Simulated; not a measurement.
**InAs wire along [110], 10 atoms a period, H-terminated: bands under strain**

Aim: is the InAs wire along [110], 10 atoms a period, H-terminated a metal or a semiconductor?

Program: an electronic-structure code. Level of theory: DFT PBE, plane waves, PAW; relaxation of a wire's period, in the first sound run; inputs show where later runs differ. Results are calculated unless marked as measured.

### Step 1. The starting structure

The cell holds 20 atoms: 5 As, 10 H and 5 In. Its edges and angles: a = 16.460 Å, b = 16.272 Å, c = 4.377 Å, α = 90.0°, β = 90.0°, γ = 90.0°. Vacuum lies along a and b. The structure's axis is c.

### Step 2. The relaxed wire

Band widths follow the bond lengths, so the wire is relaxed first. The atoms and the third cell vector are free; the box across stays fixed as vacuum. A Fermi-Dirac smearing is set since the result may be a metal. The pressure printed is a third of the stress's trace over the whole box, vacuum included; only the stress along the axis is relaxed.

input.yaml

```yaml
crystal:
  lattice:
    - [16.46, 0.0, 0.0]
    - [0.0, 16.272, 0.0]
    - [0.0, 0.0, 4.3769909755]
  atoms:
    - { symbol: As, position: [0.260929096, 0.567253865, 0.0] }
    - { symbol: H, position: [0.292509686, 0.791065283, 0.0] }
    - { symbol: In, position: [0.354944892, 0.701748425, 0.0] }
    - { symbol: In, position: [0.354944892, 0.432759304, 0.0] }
    - { symbol: As, position: [0.636992279, 0.567253865, 0.0] }
    - { symbol: H, position: [0.691360014, 0.645029781, 0.0] }
    - { symbol: In, position: [0.731008075, 0.432759304, 0.0] }
    - { symbol: H, position: [0.206561361, 0.567253865, 0.289141492] }
    - { symbol: H, position: [0.79344328, 0.432759304, 0.332046358] }
    - { symbol: As, position: [0.448960688, 0.701748425, 0.5] }
    - { symbol: As, position: [0.448960688, 0.432759304, 0.5] }
    - { symbol: H, position: [0.480541278, 0.208947886, 0.5] }
    - { symbol: H, position: [0.503328423, 0.779524341, 0.5] }
    - { symbol: In, position: [0.542976483, 0.298264744, 0.5] }
    - { symbol: In, position: [0.542976483, 0.567253865, 0.5] }
    - { symbol: H, position: [0.79344328, 0.432759304, 0.667953642] }
    - { symbol: H, position: [0.206561361, 0.567253865, 0.710858508] }
    - { symbol: H, position: [0.292509686, 0.343442446, 0.0] }
    - { symbol: As, position: [0.636992279, 0.298264744, 0.0] }
    - { symbol: H, position: [0.691360014, 0.220488828, 0.0] }
kpoints:
  mp_grid: { grid: [1, 1, 19] }
scf:
  occupations: { method: fermi_dirac, width: 0.05 }
hamiltonian:
  xc: pbe
relax:
  cell: { fix: [a, b, alpha, beta, gamma] }
  max_steps: 45
  f_tol: 0.03
```

On the command line:

```console
$ dft run input.yaml --threads 4 --pin off --max-ram 16384MiB --backend cpu --events-out ev --progress --plain --runs-dir out
```

Numbers of over 12 decimals in the logs are rounded to 6 here.

The log of the run:

```text
Engine: dft, aarch64-unknown-linux-gnu
Pseudopotentials: kind: paw
Pseudopotential: As, paw, valence charge 15, recommended cutoff 420 eV (normal), As.paw
Pseudopotential: H, paw, valence charge 1, recommended cutoff 420 eV (normal), H.paw
Pseudopotential: In, paw, valence charge 13, recommended cutoff 420 eV (normal), In.paw
Functional definition: PBE
  parameter kappa = 0.804
  parameter beta = 0.066725
  exchange = pbe_x(kappa = kappa, mu = beta*pi^2/3)
  correlation = pbe_c(beta = beta)
Crystal: 20 atoms, lattice volume = 1172.321 Å³
Basis set: ecut = 420 eV, 22951 PW (Γ), exchange–correlation on 240×240×60 points (8 copies of the dense FFT grid, shifted against one another)
Bands: 95, of which v1, the nominal top of the filled ones, is band 75 counted from 1 (74 counted from 0)
Symmetry: 2 space group operations
Space group: Pm (ITA 6), of the structure as read, at distance tolerance 1.1e-4 Å
k-points: 10 of 19
Non-local potential: As, projectors of the file, l = 0: 2, l = 1: 2, l = 2: 3, l = 3: 1
Non-local potential: H, projectors of the file, l = 0: 2, l = 1: 1
Non-local potential: In, projectors of the file, l = 0: 2, l = 1: 2, l = 2: 2, l = 3: 2
PAW form: soft (Blöchl's): semilocal exchange-correlation on the pseudo side does not see the compensation charge
PAW one-centre angular grid: As, 590 points (default); XC on 64 Gauss nodes
PAW one-centre angular grid: H, 110 points (default); XC on 64 Gauss nodes
PAW one-centre angular grid: In, 590 points (default); XC on 64 Gauss nodes
Initial density: superposition of atomic densities (neutral atoms: chi_scale 0, normalization atom), corrected by the library's trained network
Initial wavefunctions: pseudopotential atomic-orbital guess
Functional: x = pbe(κ = 0.804, μ = 0.219515), c = pbe(β = 0.066725)
SCF iter   1: F=—  HF=-52425.806276 eV  |F-HF|=—  |Δ(HF+E_count)|=         —  Δρ=3.17e-3  dr2=7.60e-1  ethr=1.77e-3  ⟨swp⟩=6.8  Hψ=4164  notcnv=0  defer=39
preconditioner: auto → Resta (q_TF=auto, 1.937 Å⁻¹)  ε∞=1.7  [insulator: Δε(μ)=0.434 eV  Ē_g=13.212 eV  σ=0.050 eV  W_gap=0.97  n_scr=154 (ndim 8)  ℏωp=10.8 eV  f_vac=0.650  D(μ)=0.06/eV (n_scr^D=0)  ε∞_Penn≈1.7  vacuum switching on, ρ_ref=1.3e-2 e/Å³]
SCF iter   2: F=—  HF=-52425.915866 eV  |F-HF|=—  |Δ(HF+E_count)|=   1.10e-1  Δρ=4.77e-3  dr2=2.11e0  ethr=5.06e-4  ⟨swp⟩=3.0  Hψ=1358  notcnv=0  defer=130  recentre
SCF iter   3: F=—  HF=-52425.681440 eV  |F-HF|=—  |Δ(HF+E_count)|=   2.34e-1  Δρ=1.34e-3  dr2=1.49e-1  ethr=5.06e-4  ⟨swp⟩=3.0  Hψ=1264  notcnv=0  defer=123
SCF iter   4: F=—  HF=-52425.671823 eV  |F-HF|=—  |Δ(HF+E_count)|=   9.62e-3  Δρ=9.50e-4  dr2=4.80e-2  ethr=9.90e-5  ⟨swp⟩=2.2  Hψ=1139  notcnv=0  defer=118
SCF iter   5: F=—  HF=-52425.668592 eV  |F-HF|=—  |Δ(HF+E_count)|=   3.23e-3  Δρ=2.78e-4  dr2=2.78e-3  ethr=3.20e-5  ⟨swp⟩=1.7  Hψ=924  notcnv=0  defer=118
SCF iter   6: F=—  HF=-52425.668962 eV  |F-HF|=—  |Δ(HF+E_count)|=   3.70e-4  Δρ=7.87e-5  dr2=1.17e-4  ethr=1.85e-6  ⟨swp⟩=2.0  Hψ=961  notcnv=0  defer=118
SCF iter   7: F=—  HF=-52425.669072 eV  |F-HF|=—  |Δ(HF+E_count)|=   1.11e-4  Δρ=3.57e-5  dr2=4.07e-5  ethr=7.80e-8  ⟨swp⟩=2.0  Hψ=1029  notcnv=0  defer=118
SCF iter   8: F=—  HF=-52425.669048 eV  |F-HF|=—  |Δ(HF+E_count)|=   2.44e-5  Δρ=1.18e-5  dr2=2.37e-6  ethr=2.71e-8  ⟨swp⟩=2.0  Hψ=1088  notcnv=0  defer=118
SCF iter   9: F=—  HF=-52425.669050 eV  |F-HF|=—  |Δ(HF+E_count)|=   2.41e-6  Δρ=5.33e-6  dr2=1.25e-6  ethr=1.58e-9  ⟨swp⟩=2.0  Hψ=1079  notcnv=0  defer=118
SCF iter  10: F=-52425.669051 eV  HF=-52425.669051 eV  |F-HF|=4.72e-8  |Δ(HF+E_count)|=   4.46e-7  Δρ=1.57e-6  dr2=5.70e-8  ethr=6.67e-11  ⟨swp⟩=3.0  Hψ=2966  notcnv=0
SCF 1 converged in 10 iterations: F = -52425.669051 eV  dr2 = 5.70e-8
  greatest PAW one-centre occupation: 0.999 electrons in one spin orbital (limit 2), on the As atom at site 0 (counted from 0), in its partial waves of l = 2
relax step   1: F+E_penalty+E_count = -52425.66905063 eV  Δ(F+E_penalty+E_count) = +0.000e0 eV  max|allowed force component| = 1.178e0 eV/Å  Δτ_max = 0.0000 Å  P = -0.057 GPa  Ω = 1172.321 Å³  fix = [a, b, alpha, beta, gamma]  reactions: a -0.142, b -0.282 GPa; gamma +0.190 GPa/rad  (10 SCF iters, dr2 threshold 1.00e-7 eV, accepted)
Crystal: 20 atoms, lattice volume = 1181.039 Å³
Basis set: ecut = 420 eV, 23143 PW (Γ), exchange–correlation on 240×240×60 points (8 copies of the dense FFT grid, shifted against one another)
Initial density: handed on by an earlier stage of this run
Initial wavefunctions: those handed on with the density
iter 1 solved again at ethr=2.69e-4 eV; its pass at ethr=3.10e-3 eV (dr2=4.04e-1 eV) is discarded
SCF iter   1: F=—  HF=-52426.424209 eV  |F-HF|=—  |Δ(HF+E_count)|=         —  Δρ=6.15e-3  dr2=4.03e-1  ethr=2.69e-4  ⟨swp⟩=4.6  Hψ=4582  notcnv=0  defer=2
preconditioner: auto → Resta (q_TF=auto, 1.934 Å⁻¹)  ε∞=1.7  [insulator: Δε(μ)=0.141 eV  Ē_g=13.202 eV  σ=0.050 eV  W_gap=0.61  n_scr=154 (ndim 8)  ℏωp=10.8 eV  f_vac=0.648  D(μ)=0.71/eV (n_scr^D=0)  ε∞_Penn≈1.7  vacuum switching on, ρ_ref=1.3e-2 e/Å³]
SCF iter   2: F=—  HF=-52426.337810 eV  |F-HF|=—  |Δ(HF+E_count)|=   8.64e-2  Δρ=3.14e-3  dr2=7.95e-2  ethr=2.69e-4  ⟨swp⟩=5.3  Hψ=1669  notcnv=0  defer=26
SCF iter   3: F=—  HF=-52426.326998 eV  |F-HF|=—  |Δ(HF+E_count)|=   1.08e-2  Δρ=1.26e-3  dr2=2.31e-2  ethr=5.30e-5  ⟨swp⟩=3.0  Hψ=1424  notcnv=0  defer=95
SCF iter   4: F=—  HF=-52426.324186 eV  |F-HF|=—  |Δ(HF+E_count)|=   2.81e-3  Δρ=2.79e-4  dr2=4.24e-3  ethr=1.54e-5  ⟨swp⟩=2.0  Hψ=1132  notcnv=0  defer=97
SCF iter   5: F=—  HF=-52426.323829 eV  |F-HF|=—  |Δ(HF+E_count)|=   3.56e-4  Δρ=1.51e-4  dr2=1.50e-3  ethr=2.82e-6  ⟨swp⟩=2.0  Hψ=1013  notcnv=0  defer=97
SCF iter   6: F=—  HF=-52426.323574 eV  |F-HF|=—  |Δ(HF+E_count)|=   2.55e-4  Δρ=5.89e-5  dr2=1.01e-4  ethr=1.00e-6  ⟨swp⟩=1.8  Hψ=994  notcnv=0  defer=96
SCF iter   7: F=—  HF=-52426.323573 eV  |F-HF|=—  |Δ(HF+E_count)|=   1.29e-6  Δρ=2.13e-5  dr2=8.50e-6  ethr=6.73e-8  ⟨swp⟩=2.0  Hψ=974  notcnv=0  defer=96
SCF iter   8: F=-52426.323575 eV  HF=-52426.323575 eV  |F-HF|=2.36e-7  |Δ(HF+E_count)|=   2.40e-6  Δρ=6.29e-6  dr2=5.06e-7  ethr=1.33e-9  ⟨swp⟩=4.7  Hψ=2851  notcnv=0
SCF 2 converged in 8 iterations: F = -52426.323575 eV  dr2 = 5.06e-7
relax step   2: F+E_penalty+E_count = -52426.32357542 eV  Δ(F+E_penalty+E_count) = -6.545e-1 eV  max|allowed force component| = 4.425e-1 eV/Å  Δτ_max = 0.1945 Å  P = -0.002 GPa  Ω = 1181.039 Å³  energy of the carried Pulay correction = -1.265e-3 eV  fix = [a, b, alpha, beta, gamma]  reactions: a -0.135, b +0.028 GPa; gamma +0.057 GPa/rad  (8 SCF iters, dr2 threshold 2.00e-6 eV, accepted)
[...]
relax step   6: F+E_penalty+E_count = -52426.53514224 eV  Δ(F+E_penalty+E_count) = -7.260e-3 eV  max|allowed force component| = 4.918e-2 eV/Å  Δτ_max = 0.0541 Å  P = -0.009 GPa  Ω = 1204.968 Å³  energy of the carried Pulay correction = -4.690e-3 eV  fix = [a, b, alpha, beta, gamma]  reactions: a -0.001, b -0.009 GPa; gamma -0.012 GPa/rad  (6 SCF iters, dr2 threshold 1.34e-6 eV, accepted)
[...]
relax step   7: F+E_penalty+E_count = -52426.53790592 eV  Δ(F+E_penalty+E_count) = -2.764e-3 eV  max|allowed force component| = 1.179e-2 eV/Å  Δτ_max = 0.0329 Å  P = -0.004 GPa  Ω = 1203.890 Å³  energy of the carried Pulay correction = -4.537e-3 eV  fix = [a, b, alpha, beta, gamma]  reactions: a -0.008, b -0.006 GPa; gamma -0.001 GPa/rad  (7 SCF iters, dr2 threshold 1.51e-7 eV, accepted)
[...]
relax step   8: F+E_penalty+E_count = -52426.53880581 eV  Δ(F+E_penalty+E_count) = -8.999e-4 eV  max|allowed force component| = 2.034e-2 eV/Å  Δτ_max = 0.0468 Å  P = -0.008 GPa  Ω = 1204.100 Å³  energy of the carried Pulay correction = -4.567e-3 eV  fix = [a, b, alpha, beta, gamma]  reactions: a -0.011, b -0.017 GPa; gamma +0.005 GPa/rad  (10 SCF iters, accepted)
Basis set: ecut = 420 eV, 23599 PW (Γ), exchange–correlation on 240×240×64 points (8 copies of the dense FFT grid, shifted against one another)
Initial wavefunctions: pseudopotential atomic-orbital guess (no wavefunctions were taken with the density)
iter 1 solved again at ethr=6.52e-8 eV; its pass at ethr=3.10e-3 eV (dr2=9.77e-5 eV) is discarded
SCF iter   1: F=—  HF=-52426.540102 eV  |F-HF|=—  |Δ(HF+E_count)|=         —  Δρ=6.68e-5  dr2=3.19e-6  ethr=6.52e-8  ⟨swp⟩=3.8  Hψ=6955  notcnv=0
preconditioner: auto → Resta (q_TF=auto, 1.928 Å⁻¹)  ε∞=1.7  [insulator: Δε(μ)=0.513 eV  Ē_g=13.237 eV  σ=0.050 eV  W_gap=0.99  n_scr=152 (ndim 8)  ℏωp=10.7 eV  f_vac=0.653  D(μ)=0.03/eV (n_scr^D=0)  ε∞_Penn≈1.7  vacuum switching on, ρ_ref=1.3e-2 e/Å³]
SCF iter   2: F=—  HF=-52426.542682 eV  |F-HF|=—  |Δ(HF+E_count)|=   2.58e-3  Δρ=3.34e-5  dr2=7.62e-7  ethr=2.13e-9  ⟨swp⟩=2.8  Hψ=1906  notcnv=0
SCF iter   3: F=—  HF=-52426.543927 eV  |F-HF|=—  |Δ(HF+E_count)|=   1.25e-3  Δρ=6.17e-6  dr2=1.45e-7  ethr=5.08e-10  ⟨swp⟩=3.0  Hψ=1362  notcnv=0
SCF iter   4: F=—  HF=-52426.543994 eV  |F-HF|=—  |Δ(HF+E_count)|=   6.63e-5  Δρ=1.36e-6  dr2=2.46e-8  ethr=9.66e-11  ⟨swp⟩=2.4  Hψ=1709  notcnv=0
SCF iter   5: F=—  HF=-52426.543997 eV  |F-HF|=—  |Δ(HF+E_count)|=   3.84e-6  Δρ=3.53e-7  dr2=1.49e-9  ethr=1.64e-11  ⟨swp⟩=2.1  Hψ=1153  notcnv=0
SCF iter   6: F=—  HF=-52426.543998 eV  |F-HF|=—  |Δ(HF+E_count)|=   1.90e-7  Δρ=1.13e-7  dr2=3.72e-10  ethr=1.00e-12  ⟨swp⟩=3.0  Hψ=1830  notcnv=0
SCF iter   7: F=-52426.543998 eV  HF=-52426.543998 eV  |F-HF|=2.01e-9  |Δ(HF+E_count)|=  9.09e-10  Δρ=3.25e-8  dr2=1.31e-11  ethr=1.00e-12  ⟨swp⟩=4.1  Hψ=2741  notcnv=0
SCF 9 converged in 7 iterations: F = -52426.543998 eV  dr2 = 1.31e-11
relax step   9: F+E_penalty+E_count = -52426.54399756 eV  Δ(F+E_penalty+E_count) = -5.192e-3 eV  max|allowed force component| = 2.073e-2 eV/Å  Δτ_max = 0.0000 Å  P = -0.006 GPa  Ω = 1204.100 Å³  fix = [a, b, alpha, beta, gamma]  reactions: a -0.010, b -0.016 GPa; gamma +0.005 GPa/rad  stress off target by 9.59e-3 GPa on what of the cell is left free  SCF on the basis re-selected at this cell (its energy is not comparable with the rows above)  (7 SCF iters)
basis re-selected at this cell: Δ(F+E_penalty+E_count) = -5.192e-3 eV, ΔP = +0.003 GPa vs the last step (what re-selecting the basis moved, of the pressure what is left beyond the Pulay correction that the steps carried, after the strain that the cell walked since its last selection, with what the two solves' SCF thresholds leave and, on support functions, any second-order correction that the steps lacked; it is no measure of the basis error at this ecutwfc). The dense FFT grid was sized anew with the basis: this SCF ran on 120×120×32 points, the steps before it on 120×120×30, so part of this shift can come from that change (see relax.cell in the input reference). [rest of the remark cut]
SCF converged after 7 iterations
Free energy (F): -52426.543998 eV
Harris-Foulkes:  -52426.543998 eV  (|F-HF|=2.01e-9)
Internal energy: -52426.543572 eV  (E = F + TS)
E sigma→0 (E₀):  -52426.543785 eV
Entropy (-TS):   -0.000426 eV (-0.021 meV/atom)
Fermi energy:    -0.930888 eV
--- Per-component energies (eV) ---
  E_band       = -2950.515908
  E_kinetic    = 1854.808142
  E_local      = -64206.904827  (includes V_loc(G=0)·N_el)
  E_nonlocal   = -1501.554632
  E_hartree    = 31134.712690
  E_xc         = -1554.313962
  E_vxc        = -997.696991  (∫ρ·V_xc dr)
  E_paw        = -29958.903673  (= ΣΔE_a)
  E_vpaw       = -368.581805  (= ΣTr[D̂ρ^β])
  E_aug_tail   = -0.011235  (compensation charges beyond the density's cutoff)
  E_ewald      = 11805.623924
  E_smearing   = -0.000426  (= −TS)
  E_closure    = 0.000000  (closes the sum)
  Σ components = -52426.543998   (vs F -52426.543998, Δ=0.00e0)
--- Forces (eV/Å), atoms counted from 1 ---
  atom   1  As     0.00073648     0.00702630     0.00000000
  atom   2  H      0.00039106    -0.00066202     0.00000000
  atom   3  In    -0.00358859    -0.00984217     0.00000000
  atom   4  In    -0.00142794    -0.00242139     0.00000000
  atom   5  As    -0.00097757     0.02072526     0.00000000
  atom   6  H     -0.00981451    -0.01875162     0.00000000
  atom   7  In    -0.00316868    -0.00184465     0.00000000
  atom   8  H     -0.00027523    -0.00215622    -0.00350664
  atom   9  H     -0.00026840     0.00186794     0.00144808
  atom  10  As     0.00810124     0.01772659     0.00000000
  atom  11  As     0.00521990    -0.00629862     0.00000000
  atom  12  H      0.00431830     0.01146167     0.00000000
  atom  13  H     -0.00528607    -0.01045434     0.00000000
  atom  14  In    -0.00537310    -0.01073948     0.00000000
  atom  15  In     0.00572043    -0.00484111     0.00000000
  atom  16  H     -0.00026840     0.00186794    -0.00144808
  atom  17  H     -0.00027523    -0.00215622     0.00350664
  atom  18  H      0.00602589     0.00874050     0.00000000
  atom  19  As    -0.00311061    -0.00176662     0.00000000
  atom  20  H      0.00332134     0.00251807     0.00000000
  max |Σ_I F_I| component: 2.82e-7 eV/Å
--- Stress (GPa, compression-positive) ---
       -0.010188      -0.005029       0.000000
       -0.005029      -0.015988       0.000000
        0.000000       0.000000       0.009589
  P = ⅓ Tr σ = -0.0055 GPa (-0.055 kbar)
--- Relaxed structure (8 steps of the walk, 8 accepted, 1 SCFs on fresh bases) ---
  F+E_penalty+E_count = -52426.54399756 eV   max|allowed force component| = 2.073e-2 eV/Å   (the final SCF, on the basis selected at the relaxed cell)
  cell:  # Å, volume = 1204.1002 Å³
    - [16.46, 0, 0.0]
    - [0, 16.272, 0.0]
    - [0.0, 0.0, 4.495644]
  atoms:
    - { symbol: As, position: [0.281277, 0.569040, 0] }
    - { symbol: H, position: [0.291795, 0.803125, 0] }
    - { symbol: In, position: [0.355496, 0.718130, 0] }
    - { symbol: In, position: [0.354903, 0.415468, 0] }
    - { symbol: As, position: [0.627963, 0.552875, 0] }
    - { symbol: H, position: [0.665678, 0.638774, 0] }
    - { symbol: In, position: [0.750213, 0.435468, 0] }
    - { symbol: H, position: [0.218768, 0.572710, 0.249526] }
    - { symbol: H, position: [0.795691, 0.440616, 0.348744] }
    - { symbol: As, position: [0.442748, 0.693128, 0.5] }
    - { symbol: As, position: [0.444184, 0.424666, 0.5] }
    - { symbol: H, position: [0.490327, 0.200329, 0.5] }
    - { symbol: H, position: [0.501870, 0.765344, 0.5] }
    - { symbol: In, position: [0.544880, 0.292336, 0.5] }
    - { symbol: In, position: [0.538086, 0.557467, 0.5] }
    - { symbol: H, position: [0.795691, 0.440616, 0.651256] }
    - { symbol: H, position: [0.218768, 0.572710, 0.750474] }
    - { symbol: H, position: [0.277668, 0.342439, 0] }
    - { symbol: As, position: [0.633236, 0.316633, 0] }
    - { symbol: H, position: [0.682065, 0.236716, 0] }
```

It took 4.5 min on 4 threads of Arm Neoverse V1, shared host; peak memory 2.7 GiB; 18 min of CPU time.

Relaxation path:

```
step  energy less that of the first step (eV)  largest force component (eV/Å)  pressure (GPa)  volume (Å³)
   1                                   0.0000                          1.1780           -0.06      1172.32
   2                                  -0.6545                          0.4425            0.00      1181.04
   3                                  -0.8256                          0.3271            0.05      1197.66
   4                                  -0.8517                          0.0459           -0.01      1201.99
   5                                  -0.8588                          0.1466           -0.01      1204.91
   6                                  -0.8661                          0.0492           -0.01      1204.97
   7                                  -0.8689                          0.0118            0.00      1203.89
   8                                  -0.8698                          0.0203           -0.01      1204.10
  9*                                  -0.8749                          0.0207           -0.01      1204.10
```

Relaxation steps marked * repeat the geometry before them on a plane-wave basis chosen anew for their cell, so energy and pressure can jump there.

The run keeps the 2 symmetry operations that it works with, so distortions that break them were not tested.

```
cell as run  before  after  change
      c (Å)   4.377  4.496  +2.7 %
```

The atoms that moved most (Å, along periodic axes as changes of fractional coordinates times the final cell, across vacuum about the mean position):

```
atom      dx      dy      dz  length
  H6  -0.423  -0.102   0.000   0.435
 As1   0.335   0.029   0.000   0.336
 In7   0.316   0.044   0.000   0.319
As19  -0.062   0.299   0.000   0.305
 H20  -0.153   0.264   0.000   0.305
 H17   0.201   0.089   0.178   0.283
  H8   0.201   0.089  -0.178   0.283
 In4  -0.001  -0.281   0.000   0.281
```

This step gave:

| Property | Result |
| --- | --- |
| energy at zero smearing | -52426.5438 eV |
| cell length along the wire | 4.496 Å |

The cell's length comes to 4.496 Å with spin left out.

(Part 1 of 3 ends here.)

[Logs are printed without paths, hosts, clocks, repeated set-up lines and the standing remarks that a program may print on its own settings, such as how far it seeks lower states.]

[Hosts, paths, dates, database ids (printed as entryN), source tags and the programs' standing remarks are cut or masked in the printed files.]
